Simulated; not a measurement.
# Simulated STM of Pd(110)-(1x3)-I, hollow site, part 3 of 3

Wanted: filled- and empty-state images of Pd(110)-(1x3)-I, hollow site.

Plane-wave DFT, PBE, built-in PAW (the session's first sound run).

So far, work function, upper face (eV): step 2 (relaxing the slab) 4.41; step 3 (band densities for the images) 4.39.

## (4) Another functional: hamiltonian.xc = "lda"

This step: plane-wave DFT, LDA, built-in PAW; Tersoff-Hamann images, but for the change named below.

The geometry is kept and the functional is LDA; other changes against the main runs: but for the change named below files.

The input, input.yaml:

```yaml
crystal:
  lattice:
    - [11.67, 0.0, 0.0]
    - [0.0, 2.7506453788, 0.0]
    - [0.0, 0.0, 24.038495526]
  atoms:
    - { symbol: Pd, position: [1.7e-09, 0.0, 0.3535995001] }
    - { symbol: Pd, position: [0.3333333317, 0.0, 0.3535995001] }
    - { symbol: Pd, position: [0.6666666667, 0.0, 0.3535995001] }
    - { symbol: Pd, position: [0.1666666667, 0.5, 0.410812843] }
    - { symbol: Pd, position: [0.5000000017, 0.5, 0.410812843] }
    - { symbol: Pd, position: [0.8333333317, 0.5, 0.410812843] }
    - { symbol: Pd, position: [-0.0020949091, 0.0, 0.4697362472] }
    - { symbol: Pd, position: [0.3354282424, 0.0, 0.4697362472] }
    - { symbol: Pd, position: [0.6666666667, 0.0, 0.4706293321] }
    - { symbol: Pd, position: [0.1666666667, 0.5, 0.526616813] }
    - { symbol: Pd, position: [0.4959045513, 0.5, 0.5322447859] }
    - { symbol: Pd, position: [0.837428782, 0.5, 0.5322447859] }
    - { symbol: Pd, position: [0.0043600392, 0.0, 0.5890774127] }
    - { symbol: Pd, position: [0.3289732941, 0.0, 0.5890774127] }
    - { symbol: Pd, position: [0.6666666667, 0.0, 0.5839512486] }
    - { symbol: I, position: [0.1666666667, 0.5, 0.6640497616] }
kpoints:
  mp_grid: { grid: [6, 22, 1] }
hamiltonian:
  xc: lda
scf:
  occupations: { method: fermi_dirac, width: 0.05 }
  convergence: { dr2_threshold: 1.0e-09 }
  n_extra_bands: 31
efield:
  axis: 3
  dipole_correction: true
  ramp_position: 0.97
  ramp_width: 0.06
output:
  band_densities: [{ e_range: [-0.5, 0] }, { e_range: [0, 0.5] }]
  write_potential: true
  write_density: true
  volumetric_format: npy
```

Command:

```bash
dft run input.yaml --threads 4 --pin off --max-ram 12288MiB --backend cpu --events-out ev --progress --plain --runs-dir out
```

Numbers of over 12 decimals in the logs are rounded to 6 here.

The log of the run:

```text
[...]
Crystal: 16 atoms, lattice volume = 771.636 Å³
Basis set: ecut = 420 eV, 15135 PW (Γ)
Bands: 175, of which v1, the nominal top of the filled ones, is band 144 counted from 1 (143 counted from 0)
Symmetry: 4 space group operations
[...]
k-points: 48 of 132
[...]
SCF iter   1: F=—  HF=-110016.065512 eV  |F-HF|=—  |Δ(HF+E_count)|=         —  Δρ=1.25e-2  dr2=3.43e0  ethr=1.77e-3  p=0.084 e·Å  D=1.97e-2 V/Å  ΔV_dip=-0.47 eV  dr2_dipole=1.51e-3  V_vac-E_F(+/−)=4.31/4.78 eV  ⟨swp⟩=7.8  Hψ=37342  notcnv=0  defer=448
[...]
SCF iter  16: F=-110015.806574 eV  HF=-110015.806574 eV  |F-HF|=3.20e-10  |Δ(HF+E_count)|=   2.55e-9  Δρ=1.77e-7  dr2=7.35e-10  ethr=1.00e-12  p=0.089 e·Å  D=2.10e-2 V/Å  ΔV_dip=-0.50 eV  dr2_dipole=1.93e-12  V_vac-E_F(+/−)=4.71/5.22 eV  ⟨swp⟩=16.2  Hψ=38889  notcnv=0
SCF 1 converged in 16 iterations: F = -110015.806574 eV  dr2 = 7.35e-10
[...]
SCF converged after 16 iterations
Free energy (F): -110015.806574 eV
[...]
Internal energy: -110015.501290 eV  (E = F + TS)
E sigma→0 (E₀):  -110015.653932 eV
Entropy (-TS):   -0.305285 eV (-19.080 meV/atom)
Fermi energy:    2.603064 eV
Dipole field:    D = 0.020971 V/Å  (p = 0.089429 e·Å, saw-weighted, corrected)
Work function:   Φ+ = 4.7144 eV   Φ− = 5.2185 eV
[...]
--- Band table (eV; the first three rows and the last of 48) ---
  k-point 0: bands = [... 140 lower, 2.3934, 2.4200, 2.4818, 2.4956, 2.6185, 2.6186, 2.6874, 2.7348, ... 27 higher]
  k-point 1: bands = [... 140 lower, 2.3924, 2.3938, 2.4708, 2.5497, 2.5743, 2.5920, 2.6250, 2.6633, ... 27 higher]
  k-point 2: bands = [... 140 lower, 2.3886, 2.3979, 2.4741, 2.5081, 2.5087, 2.5730, 2.6092, 2.6362, ... 27 higher]
  k-point 47: bands = [... 140 lower, 2.7228, 2.7267, 2.7424, 2.7621, 4.9844, 4.9897, 5.1586, 5.2330, ... 27 higher]
--- Band densities, each state counted as filled ---
  window                                       electrons  max residual (eV)  cut levels
  e_range: [-0.5, 0]                           20.242424             2.3e-6           0
  e_range: [0, 0.5]                             7.742424             4.1e-5           0
```

The job ended after 6.6 min (4 threads of Arm Neoverse V1, shared host; peak memory 7 GiB; 26 min of CPU time).

This step gave:

| Quantity | Value |
| --- | --- |
| energy at zero smearing | -110015.6539 eV |
| work function, upper face | 4.714 eV |
| work function, lower face | 5.218 eV |
| dipole along the normal | 0.08943 e·Å |
| decay constant at -0.5 V | 1.289 Å⁻¹ |
| decay constant at +0.5 V | 1.225 Å⁻¹ |
| step between the vacuum levels | -0.5041 eV |

The work function comes to 4.71 eV, +0.32 eV from the first level.

## (5) Another functional: hamiltonian.xc = "r2scan"

This step: plane-wave DFT, r2SCAN, built-in PAW; Tersoff-Hamann images, but for the change named below.

The geometry is kept and the functional is r2SCAN; other changes against the main runs: but for the change named below files and cutoff 420 → 500.

input.yaml, as its differences from that of step 4:

```diff
@@ -25,3 +25,3 @@
 hamiltonian:
-  xc: lda
+  xc: r2scan
 scf:
```

The log of the run:

```text
[...]
Crystal: 16 atoms, lattice volume = 771.636 Å³
Basis set: ecut = 500 eV, 19391 PW (Γ), exchange–correlation on 360×96×720 points (64 copies of the dense FFT grid, shifted against one another)
Bands: 175, of which v1, the nominal top of the filled ones, is band 144 counted from 1 (143 counted from 0)
Symmetry: 4 space group operations
[...]
k-points: 48 of 132
[...]
SCF iter   1: F=—  HF=-112307.100895 eV  |F-HF|=—  |Δ(HF+E_count)|=         —  Δρ=1.29e-2  dr2=2.13e0  dr2_τ=1.59e-1  ethr=1.77e-3  p=0.084 e·Å  D=1.97e-2 V/Å  ΔV_dip=-0.47 eV  dr2_dipole=7.32e-3  V_vac-E_F(+/−)=4.46/4.94 eV  ⟨swp⟩=8.0  Hψ=36999  notcnv=0  defer=453
[...]
SCF iter  21: F=-112307.211012 eV  HF=-112307.211012 eV  |F-HF|=5.24e-10  |Δ(HF+E_count)|=  1.16e-10  Δρ=1.23e-7  dr2=5.57e-10  dr2_τ=8.17e-12  ethr=1.00e-12  p=0.064 e·Å  D=1.49e-2 V/Å  ΔV_dip=-0.36 eV  dr2_dipole=1.46e-13  V_vac-E_F(+/−)=4.45/4.81 eV  ⟨swp⟩=5.5  Hψ=13289  notcnv=0
SCF 1 converged in 21 iterations: F = -112307.211012 eV  dr2 = 5.57e-10
[...]
SCF converged after 21 iterations
an eigenvalue changed by more than its tolerance at an iteration that met the thresholds in force, so the SCF went on 2 times, its first undamped step at iteration 17: the last check found none over its tolerance
Free energy (F): -112307.211012 eV
[...]
Internal energy: -112306.929419 eV  (E = F + TS)
E sigma→0 (E₀):  -112307.070215 eV
Entropy (-TS):   -0.281593 eV (-17.600 meV/atom)
Fermi energy:    2.882134 eV
Dipole field:    D = 0.014912 V/Å  (p = 0.063588 e·Å, saw-weighted, corrected)
Work function:   Φ+ = 4.4491 eV   Φ− = 4.8075 eV
[...]
--- Band table (eV; the first three rows and the last of 48) ---
  k-point 0: bands = [... 140 lower, 2.6110, 2.6752, 2.7045, 2.7536, 2.8670, 2.8690, 2.9420, 2.9981, ... 27 higher]
  k-point 1: bands = [... 140 lower, 2.6373, 2.6426, 2.7351, 2.8088, 2.8263, 2.8609, 2.8812, 2.9288, ... 27 higher]
  k-point 2: bands = [... 140 lower, 2.6465, 2.6604, 2.7304, 2.7622, 2.7669, 2.8658, 2.8943, 2.9681, ... 27 higher]
  k-point 47: bands = [... 140 lower, 3.0068, 3.0075, 3.0125, 3.0508, 5.6252, 5.6498, 5.7633, 5.8108, ... 27 higher]
--- Band densities, each state counted as filled ---
  window                                       electrons  max residual (eV)  cut levels
  e_range: [-0.5, 0]                           19.348485             1.9e-6           0
  e_range: [0, 0.5]                             7.227273             1.7e-5           0
```

Wall time 17 min (4 threads); peak memory 10 GiB.

This step gave:

- energy at zero smearing: -112307.0702 eV
- work function, upper face: 4.449 eV
- work function, lower face: 4.808 eV
- dipole along the normal: 0.06359 e·Å
- decay constant at +0.5 V: 1.231 Å⁻¹
- step between the vacuum levels: -0.3585 eV

The work function comes to 4.45 eV, +0.06 eV from the first level.

## (6) A changed input

This step: plane-wave DFT, PBE, built-in PAW; Tersoff-Hamann images.

A run with a changed input: it repeats the earlier run that gave the images with kpoints.mp_grid.grid from [6, 22, 1] to [2, 6, 1]; its output block differs too.

input.yaml, as its differences from that of step 5:

```diff
@@ -23,5 +23,5 @@
 kpoints:
-  mp_grid: { grid: [6, 22, 1] }
+  mp_grid: { grid: [2, 6, 1] }
 hamiltonian:
-  xc: r2scan
+  xc: pbe
 scf:
```

The log of the run:

```text
[...]
Crystal: 16 atoms, lattice volume = 771.636 Å³
Basis set: ecut = 420 eV, 15135 PW (Γ)
Bands: 175, of which v1, the nominal top of the filled ones, is band 144 counted from 1 (143 counted from 0)
Symmetry: 4 space group operations
[...]
k-points: 8 of 12
[...]
SCF iter   1: F=—  HF=-112099.533052 eV  |F-HF|=—  |Δ(HF+E_count)|=         —  Δρ=8.99e-3  dr2=2.55e0  ethr=1.77e-3  p=0.084 e·Å  D=1.97e-2 V/Å  ΔV_dip=-0.47 eV  dr2_dipole=1.25e-3  V_vac-E_F(+/−)=4.10/4.57 eV  ⟨swp⟩=7.8  Hψ=6059  notcnv=0  defer=66
[...]
SCF iter  15: F=-112099.447813 eV  HF=-112099.447813 eV  |F-HF|=1.05e-9  |Δ(HF+E_count)|=   2.43e-9  Δρ=1.02e-7  dr2=2.33e-10  ethr=1.00e-12  p=0.084 e·Å  D=1.97e-2 V/Å  ΔV_dip=-0.47 eV  dr2_dipole=7.21e-12  V_vac-E_F(+/−)=4.33/4.81 eV  ⟨swp⟩=15.4  Hψ=5283  notcnv=0
SCF 1 converged in 15 iterations: F = -112099.447813 eV  dr2 = 2.33e-10
[...]
SCF converged after 15 iterations
Free energy (F): -112099.447813 eV
[...]
Internal energy: -112099.188156 eV  (E = F + TS)
E sigma→0 (E₀):  -112099.317985 eV
Entropy (-TS):   -0.259657 eV (-16.229 meV/atom)
Fermi energy:    2.991657 eV
Dipole field:    D = 0.019678 V/Å  (p = 0.083913 e·Å, saw-weighted, corrected)
Work function:   Φ+ = 4.3330 eV   Φ− = 4.8061 eV
[...]
--- Band table (eV; the first three rows and the last of 8) ---
  k-point 0: bands = [... 140 lower, 2.7590, 2.7902, 2.8475, 2.8773, 2.9897, 2.9910, 3.0591, 3.1075, ... 27 higher]
  k-point 1: bands = [... 140 lower, 2.6332, 2.6555, 2.7894, 2.8150, 2.8501, 2.9021, 3.1080, 3.1944, ... 27 higher]
  k-point 2: bands = [... 140 lower, 2.7653, 2.7664, 2.8509, 2.8713, 3.1001, 3.1271, 3.1732, 3.3545, ... 27 higher]
  k-point 7: bands = [... 140 lower, 3.0999, 3.1066, 3.1135, 3.1508, 5.4298, 5.4492, 5.6040, 5.6750, ... 27 higher]
--- Band densities, each state counted as filled ---
  window                                       electrons  max residual (eV)  cut levels
  e_range: [-0.5, 0]                           19.666667             4.2e-6           0
  e_range: [0, 0.5]                             9.166667             7.6e-5           0
```

Elapsed: 52 s, on 4 threads; peak memory 3 GiB.

| quantity | this run | earlier run | difference |
| --- | --- | --- | --- |
| work function, upper face (eV) | 4.333 | 4.390 | -0.057 |
| work function, lower face (eV) | 4.806 | 4.818 | -0.012 |
| dipole along the normal (e·Å) | 0.08391 | 0.07589 | 0.0080 |
| decay constant at -0.5 V (Å⁻¹) | 1.216 | 1.245 | -0.029 |
| decay constant at +0.5 V (Å⁻¹) | 1.157 | 1.175 | -0.019 |

What moves beyond 0.01 in its unit (for the dipole 0.5 % and 5e-5 e·Å): dipole along the normal (+0.00803 e·Å), work function, upper face (-0.0572 eV), decay constant at -0.5 V (-0.0291 Å⁻¹), decay constant at +0.5 V (-0.0185 Å⁻¹) and work function, lower face (-0.0119 eV).

The change shows in the results, which are not taken further.

## (7) The same run with other settings

An input spoilt on purpose, to show how the run answers: it repeats the earlier run that gave the images with scf.occupations from method: fermi_dirac, width: 0.05 to method: fixed, and scf.max_iter set to 80; its output block differs too.

input.yaml, as its differences from that of step 6:

```diff
@@ -23,3 +23,3 @@
 kpoints:
-  mp_grid: { grid: [2, 6, 1] }
+  mp_grid: { grid: [6, 22, 1] }
 hamiltonian:
@@ -27,5 +27,6 @@
 scf:
-  occupations: { method: fermi_dirac, width: 0.05 }
+  occupations: { method: fixed }
   convergence: { dr2_threshold: 1.0e-09 }
   n_extra_bands: 31
+  max_iter: 80
 efield:
```

The log of the run:

```text
Error: inconsistent input (scf.occupations.method, magnetization): a σ = 0 step fill (method: fixed, or a smearing width below the step floor) cannot realise an odd electron count (287) without a locked total moment — the per-k integer fill puts the same N_el/2 bands in each spin channel; set magnetization.spin_polarized: true with magnetization.spin_locking.lock_magnetization: hard and an odd magnetization.initial_magnetization (the unpaired electron then fills one channel), or use a smearing method with a finite width, such as fermi_dirac
```

Wall time 0.05 s (4 threads); peak memory 0.076 GiB.

The input was rejected at the start.

The program's message: “Error: inconsistent input (scf.occupations.method, magnetization): a σ = 0 step fill (method: fixed, or a smearing width below the step floor) cannot realise an odd electron count (287) without a lock …”

The fault put into the input: fixed occupations, which need whole filled bands.

## (8) Results

| Item | Value |
| --- | --- |
| work function | 4.39 eV |
| filled states, sample bias -0.1 V, setpoint the mean density at 4 Å | corrugation 2.2 Å, highest over I |
| filled states, sample bias -0.5 V, setpoint the mean density at 4 Å | corrugation 1.9 Å, highest over I |
| filled states, sample bias -1 V, setpoint the mean density at 4 Å | corrugation 1.8 Å, highest over I |
| empty states, sample bias +0.1 V, setpoint the mean density at 4 Å | corrugation 2.1 Å, highest over I |
| empty states, sample bias +0.5 V, setpoint the mean density at 4 Å | corrugation 1.5 Å, highest over I |
| empty states, sample bias +1 V, setpoint the mean density at 4 Å | corrugation 1.3 Å, highest over I |

The bright spots lie over I in the filled states and over I in the empty states, with corrugations from 1.3 to 2.2 Å. Between 3 and 5 Å the density falls as exp(−2κz) with κ from 1.09 to 1.25 Å⁻¹, so the current drops by a factor of 8.9 to 12 per ångström. Windows of 0.1 eV or less hold few states of the mesh, so their images are sensitive to sampling. The Tersoff-Hamann model takes an s-wave tip and leaves out forces between tip and sample. Images nearer than 3 Å are at the edge of what it can describe. The in-plane cell was held at the value typed in, not relaxed. Spin-orbit coupling is left out, which matters for the bands of elements this heavy.

[Logs are printed without paths, hosts, clocks, repeated set-up lines and the standing remarks that a program may print on its own settings, such as how far it seeks lower states.]

[Hosts, paths, dates, database ids (printed as entryN), source tags and the programs' standing remarks are cut or masked in the printed files.]
